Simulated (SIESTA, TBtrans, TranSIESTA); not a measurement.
# Green-function transport: B chain with a C atom bridging one bond, part 2 of 5

Aim: the current through B chain with a C atom bridging one bond as the bias grows, with the potential solved under bias. The current runs along the third cell vector; the first and last atoms are layers of the leads.

SIESTA 5.4.2, TranSIESTA 5.4.2 and TBtrans 5.4.2; LDA, numerical atomic orbitals (SZP), PseudoDojo norm-conserving files converted to PSML; Green functions with half-infinite leads (the session's first sound run).

So far. Step 2 (One principal layer of the lead): SIESTA lists orbital radii in bohr. The longest on the lead's atoms, 6.34 bohr, is 3.36 Å, so two such orbitals overlap up to 6.71 Å; the nearest atoms of layers two apart are 9.30 Å apart. The projectors of the pseudopotentials let the Hamiltonian reach a little farther than the overlap. Step 3 (The junction at zero bias): The open region is not held to a fixed charge; it ends 0.011 electron under neutrality, which is small.

### Step 4. Transmission at zero bias

This step: LDA, numerical atomic orbitals (SZP), PseudoDojo norm-conserving files converted to PSML; open system by non-equilibrium Green functions (TBtrans 5.4.2).

T(E) comes from the Green function of the saved Hamiltonian with both leads attached, energy by energy.

TBT.fdf reads:

```
TS.Voltage 0 eV
%block TBT.k
  1 0 0 0.0
  0 1 0 0.0
  0 0 1 0.0
%endblock TBT.k
%block TBT.Contour.line
  from -2.0125 eV to 2.0125 eV
  delta 0.025 eV
  method mid-rule
%endblock TBT.Contour.line
TBT.T.Bulk true
TBT.DOS.Gf true
TBT.T.Eig 3
TBT.Elecs.Eta 0.0001 eV
TBT.DOS.A true
TBT.Current.Orb true
%include DEV.fdf
```

On the command line:

```sh
$ OMP_NUM_THREADS=1 mpirun -n 2 tbtrans TBT.fdf > main.tbt0.out
```

Output:

```text
[set-up: chosen lines alone; mixer, timer, moment and ruler lines and repeats of a warning are left out throughout]
                           *  WELCOME TO TBtrans  *
reinit: Reading from file TBT.fdf
reinit: System Label: DEV
tbt: Number of transport k-points = 1
tbt: Electronic temperature (reference)             =  300.0000 K
tbt: No applied bias
tbt:           >> Electrodes <<
tbt: >> Left
tbt:   Chemical shift                               =    0.000000 eV
tbt:   Electronic temperature                       =  300.000000 K
tbt:   Electrode self-energy imaginary Eta          =  0.1000E-03 eV
tbt: >> Right
tbt:   Chemical shift                               =    0.000000 eV
tbt:   Electronic temperature                       =  300.000000 K
tbt:   Electrode self-energy imaginary Eta          =  0.1000E-03 eV
ts:              >> TBtrans contour <<
 Left principal cell is perfect!
 Right principal cell is perfect!
Region (5): [A]-device
  [ 6 -- 10 ]
  [ 1 -- 5 ]
  [ 6 -- 10 ]
  [ 11 -- 15 ]
  [ 6 -- 10 ]
Region (2): [TRI] device region
tbt: [memory] sum of electrode and sparse: 507.832 kB
tbt: Estimated file size of DEV.TBT.nc: 1.370 MB
[...]
Currents (ensure entire Fermi function window):
Left -> Right, V [V] / I [A]:  0.00000     V /  0.00000     A
Left -> Right, V [V] / P [W]:  0.00000     V /  0.00000     W
```

The job ended after 1.5 s (2 MPI ranks of Arm Neoverse V1, shared host; peak memory 0.17 GiB).

Numbers from this step:

- transmission at the Fermi level: 0.9219
- open channels of the lead: 1.999
- conductance: 0.9227 G₀
- thermopower: -4.393 μV/K

One spin; set to 0 where a lead has no channel. Transmission against energy, zero at the Fermi level:

```
energy (eV)  transmission
     -2.000             0
     -1.800             0
     -1.600             0
     -1.400             0
     -1.200             0
     -1.000             0
     -0.800         0.294
     -0.600         0.592
     -0.400         0.726
     -0.200         0.823
      0.000         0.922
      0.200          1.05
      0.400          1.23
      0.600          1.45
      0.800          1.61
      0.875          1.62
      1.000          1.58
      1.200          1.42
      1.400          1.24
      1.600          1.10
      1.800         0.997
      2.000         0.927
```

Mulliken DOS an atom, one spin over height of the atomic layer and energy from the Fermi level.

log10 of the mean of each cell in states/eV. Values, 12 rows by 5 columns:
```
-0.7 -0.9 -0.9 -0.9 -0.7
-0.7 -0.8 -0.7 -0.8 -0.7
-0.7 -0.7 -0.5 -0.7 -0.7
-0.6 -0.7 -0.4 -0.7 -0.6
-0.5 -0.8 -0.4 -0.8 -0.5
-0.5 -1.0 -0.6 -1.0 -0.5
-0.5 -1.1 -0.7 -1.1 -0.5
-0.6 -1.2 -0.9 -1.2 -0.6
-0.9 -1.6 -1.4 -1.6 -0.9
-4.9 -5.5 -5.2 -5.5 -4.9
-5.2 -5.6 -5.4 -5.6 -5.2
-5.2 -5.4 -5.2 -5.4 -5.2
```
Columns: height of the atomic layer (Å) from 8.53 to 13.4 (not evenly spaced); rows upwards: energy from the Fermi level (eV) from -2 to 2.

One spin. Table of open channels of the lead by energy, zero at the Fermi level:

```
energy (eV)  open channels of the lead
     -1.000                     2.2e-8
     -0.800                       2.00
     -0.600                       2.00
     -0.400                       2.00
     -0.200                       2.00
      0.000                       2.00
      0.200                       2.00
      0.400                       2.00
      0.600                       2.00
      0.800                       2.00
      1.000                       2.00
      1.200                       2.00
      1.400                       2.00
      1.600                       2.00
      1.800                       2.00
      2.000                       2.00
```

One spin; device region. Table of density of states, device by energy, zero at the Fermi level; read off at these points:

```
energy (eV)  density of states, device (states/eV)
      -1.00                                 8.0e-5
      -0.90                                 4.2e-4
      -0.80                                  0.563
      -0.70                                  0.690
      -0.60                                  0.754
      -0.50                                  0.801
      -0.40                                  0.842
      -0.30                                  0.881
      -0.20                                  0.920
      -0.10                                  0.961
       0.00                                   1.00
       0.10                                   1.05
       0.20                                   1.10
       0.30                                   1.15
       0.40                                   1.20
       0.50                                   1.25
       0.60                                   1.29
       0.70                                   1.31
       0.72                                   1.31
       0.80                                   1.30
       0.90                                   1.26
       1.00                                   1.20
       1.10                                   1.12
       1.20                                   1.05
       1.30                                  0.980
       1.40                                  0.924
       1.50                                  0.877
       1.60                                  0.840
       1.70                                  0.809
       1.80                                  0.784
       1.90                                  0.763
       2.00                                  0.745
```

The eigenchannel transmission by energy, zero at the Fermi level:

```
energy (eV)  channel 1  channel 2  channel 3
     -2.000    9.0e-11    7.4e-12    2.1e-12
     -1.800    4.4e-11    1.4e-11    2.4e-12
     -1.600    3.4e-11    3.1e-11    2.4e-12
     -1.400    9.2e-11    3.9e-11    2.2e-12
     -1.200    4.1e-10    8.3e-11    1.7e-12
     -1.000     5.3e-9    5.8e-10    9.5e-13
     -0.800      0.276     0.0187    4.0e-13
     -0.600      0.526     0.0669    1.7e-13
     -0.400      0.606      0.120    1.1e-13
     -0.200      0.637      0.186    2.7e-13
      0.000      0.647      0.275    5.0e-13
      0.200      0.647      0.403    7.7e-13
      0.400      0.642      0.587    1.0e-12
      0.600      0.812      0.634    1.3e-12
      0.800      0.981      0.625    1.5e-12
      1.000      0.969      0.615    1.7e-12
      1.200      0.815      0.606    1.9e-12
      1.400      0.644      0.596    2.0e-12
      1.600      0.588      0.511    2.0e-12
      1.800      0.580      0.418    2.1e-12
      2.000      0.572      0.355    2.1e-12
```

The conductance is 0.923 G0. The largest eigenchannels at the Fermi level pass 0.65 and 0.27. By hand: With G0 = 2e²/h = 77.48 µS, G = 0.923 × 77.48 µS = 71.5 µS, a resistance of 14.0 kΩ. Mott's formula S = −(π²k²T/3e) d ln T/dE has the factor 7.33 µV/K × eV at 300 K; T(−0.05 eV) = 0.8953 and T(+0.05 eV) = 0.9503 give a slope of 0.596 per eV and S ≈ -4.36 µV/K, against -4.39 from the full integral. The shot noise follows from the channels: F = ΣT(1 − T)/ΣT = 0.428 / 0.922 = 0.46.

### Step 5. The open system under bias, bias 0.25 V

This step: LDA, numerical atomic orbitals (SZP), PseudoDojo norm-conserving files converted to PSML; open system by non-equilibrium Green functions (TranSIESTA 5.4.2).

The lower lead's level is set to +0.125 eV and the upper one's to -0.125 eV. The run starts from the density of the voltage before, since a large jump in bias often fails to converge.

DEV.fdf reads:

```
SystemLabel DEV
NumberOfAtoms 15
NumberOfSpecies 2
%block ChemicalSpeciesLabel
  1 5 B
  2 6 C
%endblock ChemicalSpeciesLabel
LatticeConstant 1.0 Ang
%block LatticeVectors
  9.000000 0.000000 0.000000
  0.000000 9.000000 0.000000
  0.000000 0.000000 21.900000
%endblock LatticeVectors
AtomicCoordinatesFormat Ang
%block AtomicCoordinatesAndAtomicSpecies
  4.500000 4.500000 0.775000 1
  4.500000 4.500000 2.325000 1
  4.500000 4.500000 3.875000 1
  4.500000 4.500000 5.425000 1
  4.500000 4.500000 6.975000 1
  4.500000 4.500000 8.525000 1
  4.500000 4.500000 10.075000 1
  5.553000 4.500000 10.950000 2
  4.500000 4.500000 11.825000 1
  4.500000 4.500000 13.375000 1
  4.500000 4.500000 14.925000 1
  4.500000 4.500000 16.475000 1
  4.500000 4.500000 18.025000 1
  4.500000 4.500000 19.575000 1
  4.500000 4.500000 21.125000 1
%endblock AtomicCoordinatesAndAtomicSpecies
XC.Functional LDA
XC.Authors PW92
PAO.BasisSize SZP
PAO.EnergyShift 0.01 Ry
PAO.SplitNorm 0.15
Mesh.Cutoff 250 Ry
ElectronicTemperature 300 K
Spin non-polarized
MaxSCFIterations 120
SCF.MustConverge true
SCF.DM.Tolerance 0.002
SCF.H.Tolerance 0.03 eV
TS.SCF.DM.Tolerance 0.0001
TS.SCF.H.Tolerance 3.675e-04 Ry
SCF.Mixer.Method Pulay
SCF.Mixer.Weight 0.1
SCF.Mixer.History 4
WriteMullikenPop 1
%block kgrid.MonkhorstPack
  1 0 0 0.0
  0 1 0 0.0
  0 0 7 0.0
%endblock kgrid.MonkhorstPack
%block TS.Elecs
  Left
  Right
%endblock TS.Elecs
%block TS.Elec.Left
  HS ELEC.TSHS
  chemical-potential Left
  semi-inf-direction -A3
  electrode-position 1
  bulk true
  Eta 0.0001 eV
  Out-of-core true
  tbt.Out-of-core false
%endblock TS.Elec.Left
%block TS.Elec.Right
  HS ELEC.TSHS
  chemical-potential Right
  semi-inf-direction +A3
  electrode-position end -1
  bulk true
  Eta 0.0001 eV
  Out-of-core true
  tbt.Out-of-core false
%endblock TS.Elec.Right
%block TS.ChemPots
  Left
  Right
%endblock TS.ChemPots
%block TS.ChemPot.Left
  mu V/2
  contour.eq
    begin
      C-Left
      T-Left
    end
%endblock TS.ChemPot.Left
%block TS.Contour.C-Left
  part circle
  from -30.0 eV + V/2 to -10 kT + V/2
  points 25
  method g-legendre
%endblock TS.Contour.C-Left
%block TS.Contour.T-Left
  part tail
  from prev to inf
  points 10
  method g-fermi
%endblock TS.Contour.T-Left
%block TS.ChemPot.Right
  mu -V/2
  contour.eq
    begin
      C-Right
      T-Right
    end
%endblock TS.ChemPot.Right
%block TS.Contour.C-Right
  part circle
  from -30.0 eV - V/2 to -10 kT - V/2
  points 25
  method g-legendre
%endblock TS.Contour.C-Right
%block TS.Contour.T-Right
  part tail
  from prev to inf
  points 10
  method g-fermi
%endblock TS.Contour.T-Right
TS.Elecs.Neglect.Principal true
TS.Contours.Eq.Pole 2.5 eV
%block TS.Contours.nEq
  neq
%endblock TS.Contours.nEq
%block TS.Contour.nEq.neq
  part line
  from -|V|/2 - 5 kT to |V|/2 + 5 kT
  delta 0.02 eV
  method mid-rule
%endblock TS.Contour.nEq.neq
SaveElectrostaticPotential true
DM.UseSaveDM true
SolutionMethod transiesta
TS.Voltage 0.25 eV
TS.SCF.dQ.Converge false
TS.Contours.nEq.Eta 0.005 eV
```

On the command line:

```sh
$ OMP_NUM_THREADS=1 mpirun -n 2 siesta DEV.fdf > main.scf0.25.out
```

Output:

```text
[set-up: chosen lines alone; mixer, timer, moment and ruler lines and repeats of a warning are left out throughout]
                           *  WELCOME TO SIESTA  *
reinit: Reading from file DEV.fdf
reinit: System Label: DEV
# WARNING: This information might be incomplete!
siesta: System type = chain
initatomlists: Number of atoms, orbitals, and projectors:     15   135   120
redata: Spin configuration                          = none
redata: Mesh Cutoff                                 =   250.0000 Ry
redata: Max. number of SCF Iter                     =      120
Total number of electrons:    46.000000
siesta: k-grid: Number of k-points = 4
ts: Voltage                                         =    0.2500 Volts
ts: Electronic temperature                          =  300.000000 K
ts: Solution method                                 =    BTD
ts:           >> Electrodes <<
ts: >> Left
ts:   Semi-infinite direction for electrode         = negative wrt. E3
ts:   Chemical shift                                =    0.125000 eV
ts:   Electronic temperature                        =  300.000000 K
ts:   Bulk H, S in electrode region                 =    T
ts: >> Right
ts:   Semi-infinite direction for electrode         = positive wrt. E3
ts:   Chemical shift                                =   -0.125000 eV
ts:   Electronic temperature                        =  300.000000 K
ts:   Bulk H, S in electrode region                 =    T
ts:            >> Residual contour <<
ts:    Number of poles                              =   16
ts:    Number of poles                              =   16
ts:          >> Equilibrium contour <<
ts:         >> non-Equilibrium contour <<
 Left principal cell is perfect!
 Right principal cell is perfect!
Attempting to read DM, EDM from TSDE file... Succeeded...
                     *  WELCOME TO TRANSIESTA  *
InitMesh: MESH = 90 x 90 x 216 = 1749600
InitMesh: Mesh cutoff (required, used) =   250.000   268.857 Ry
[...]
transiesta: Charge distribution, target =     46.00000
Total charge                  [Q]  :     45.98955
Device                        [D]  :     14.90605
Left                          [E1] :    14.00193
Left                 / device [C1] :     1.01031
Right                         [E2] :    14.00192
Right                / device [C2] :     1.01031
Other                         [O]  :      1.05903
Excess charge                [dQ]  : -1.04460E-02
ts-q:         D        E1        C1        E2        C2         dQ
ts-q:    14.918    14.002     1.045    14.002     0.971 -0.324E-02
[...]
iscf     Eharris(eV)        E_KS(eV)     FreeEng(eV)     dDmax    Ef(eV) dHmax(eV)
ts-scf:    1    -1732.014656    -1732.179877    -1732.179877  0.024771 -6.782530  0.917031
ts-q:    14.887    14.002     1.003    14.002     1.010 -0.366E-01
ts-scf:    2    -1731.765778    -1732.037706    -1732.037706  0.030834 -6.782530  0.459492
ts-q:    14.920    14.002     1.017    14.002     1.006  0.590E-02
ts-scf:    3    -1732.692228    -1732.368268    -1732.368268  0.010786 -6.782530  0.122817
ts-q:    14.907    14.002     1.015    14.002     1.003 -0.113E-01
ts-scf:    4    -1732.098275    -1732.235080    -1732.235080  0.001962 -6.782530  0.018317
ts-q:    14.908    14.002     1.014    14.002     1.005 -0.101E-01
ts-scf:    5    -1732.255084    -1732.244977    -1732.244977  0.000929 -6.782530  0.007949
ts-q:    14.907    14.002     1.014    14.002     1.004 -0.110E-01
ts-scf:    6    -1732.229234    -1732.237187    -1732.237187  0.000164 -6.782530  0.002137
ts-q:    14.907    14.002     1.014    14.002     1.005 -0.110E-01
ts-scf:    7    -1732.237150    -1732.237167    -1732.237167  0.000086 -6.782530  0.001644
SCF Convergence by DM+H criterion
max |DM_out - DM_in|         :     0.0000855123
max |H_out - H_in|      (eV) :     0.0016437444
     Q(TS) - Q(dev)          :    -0.0110282221
SCF cycle converged after 7 iterations
[...]
siesta: E_KS(eV) =            -1244.5855
[...]
Max    6.350459    constrained
[...]
Max    6.350459    constrained
[...]
transiesta: Charge distribution, target =     46.00000
Total charge                  [Q]  :     45.98897
Device                        [D]  :     14.90742
Left                          [E1] :    14.00193
Left                 / device [C1] :     1.01415
Right                         [E2] :    14.00192
Right                / device [C2] :     1.00453
Other                         [O]  :      1.05903
Excess charge                [dQ]  : -1.10282E-02
[...]
siesta: Final energy (eV):
siesta:  Band Struct. =    -517.304394
siesta:       Kinetic =     731.369738
siesta:       Hartree =    1374.038671
siesta:         Edftu =       0.000000
siesta:       Eso     =       0.000000
siesta:    Ext. field =       0.000000
siesta:         Exch. =    -404.912285
siesta:         Corr. =     -66.648816
siesta:     Bulk bias =       0.000000
siesta:   Exch.-corr. =    -471.561102
siesta:  Ion-electron =   -3449.867761
siesta:       Ion-ion =     571.434921
siesta:       Ekinion =       0.000000
siesta: D3 dispersion =       0.000000
siesta:         Total =   -1244.585532
ts:         E-dN  =       0.006510
ts:     Band Stru =    -206.935076
ts:       Kinetic =     297.512803
ts:      Ion-elec =   -3503.662461
ts:         Total =   -1732.237167
siesta:         Fermi =      -6.782530
siesta: Atomic forces (eV/Ang):
siesta:      1   -0.001917    0.000000   -0.262131
siesta:      2    0.007975   -0.000000   -0.234858
siesta:      3   -0.016629    0.000000    0.220233
siesta:      4    0.002708   -0.000000    0.456279
siesta:      5    0.159354    0.000000   -0.204139
siesta:      6   -1.106642    0.000000   -1.458297
siesta:      7   -2.257706   -0.000000   -3.379737
siesta:      8    6.350459   -0.000000    0.150299
siesta:      9   -2.232080    0.000000    3.255552
siesta:     10   -1.078352   -0.000000    1.328099
siesta:     11    0.180521    0.000000    0.340927
siesta:     12    0.003225    0.000000   -0.478354
siesta:     13   -0.017865    0.000000   -0.220984
siesta:     14    0.008346   -0.000000    0.272299
siesta:     15   -0.001945   -0.000000    0.104982
siesta: ----------------------------------------
siesta:    Tot   -0.000549   -0.000000   -0.109829
[...]
WARNING: BASIS_ENTHALPY and BASIS_HARRIS_ENTHALPY files are deprecated. They will be removed in future releases.
[...]
Mulliken Atomic Populations:
Atom #   charge [q] valence [e]  Species
     1    -0.011649    3.011649  B
     2     0.009312    2.990688  B
     3     0.011214    2.988786  B
     4    -0.020699    3.020699  B
     5    -0.026696    3.026696  B
     6     0.106295    2.893705  B
     7     0.109162    2.890838  B
     8    -0.358372    4.358372  C
     9     0.111081    2.888919  B
    10     0.115080    2.884920  B
    11    -0.023273    3.023273  B
    12    -0.019311    3.019311  B
    13     0.011216    2.988784  B
    14     0.009315    2.990685  B
    15    -0.011647    3.011647  B
--------------------
 Total     0.011028
[...]
dhscf: Vacuum level (max, mean) =    0.066064   -0.168275 eV
[...]
Job completed
Job completed
```

Wall time 8 s (2 MPI ranks); peak memory 0.6 GiB.

Numbers from this step:

| Quantity | Value |
| --- | --- |
| excess charge of the open region | -0.011 e |

Electrostatic, mean over the points within 1.5 Å of the atoms' projections. Potential energy less that at 0 V, bias 0.25 V against z:

z (Å), potential energy less that at 0 V, bias 0.25 V (eV) and a bar from the least value:
```
      0.0      0.125 ##############################
      0.5      0.122 ##############################
      1.0      0.119 #############################
      1.5      0.116 #############################
      2.0      0.113 #############################
      2.5      0.110 ############################
      3.0      0.107 ############################
      3.5      0.105 ############################
      4.0      0.103 ###########################
      4.5      0.101 ###########################
      5.0      0.100 ###########################
      5.5      0.101 ###########################
      6.0      0.103 ###########################
      6.5      0.105 ############################
      7.0      0.106 ############################
      7.5      0.106 ############################
      8.0      0.105 ############################
      8.5      0.092 ##########################
      9.0      0.068 #######################
      9.5      0.046 ####################
     10.0      0.027 ##################
     10.5      0.017 #################
     11.0      0.005 ################
     11.5     -0.008 ##############
     12.0     -0.024 ############
     12.5     -0.047 #########
     13.0     -0.073 ######
     13.5     -0.099 ###
     14.0     -0.109 ##
     14.5     -0.110 ##
     15.0     -0.110 ##
     15.5     -0.108 ##
     16.0     -0.105 ##
     16.5     -0.103 ###
     17.0     -0.103 ###
     17.5     -0.103 ##
     18.0     -0.105 ##
     18.5     -0.107 ##
     19.0     -0.109 ##
     19.5     -0.112 #
     20.0     -0.115 #
     20.5     -0.118 #
     21.0     -0.121 
     21.5     -0.124
```

The open region is not held to a fixed charge; it ends 0.011 electron under neutrality, which is small. Over a third of the bias falls in the electrode layers or within 2 Å of them; a longer scattering region was not tried.

(Continued in part 3 of 5.)

[Logs are printed without paths, hosts, clocks, repeated set-up lines and the standing remarks that a program may print on its own settings, such as how far it seeks lower states.]

[Hosts, paths, dates, database ids (printed as entryN), source tags and the programs' standing remarks are cut or masked in the printed files.]

[The hand estimate by Mott's formula is printed only where it lies within 25 % of the full integral.]
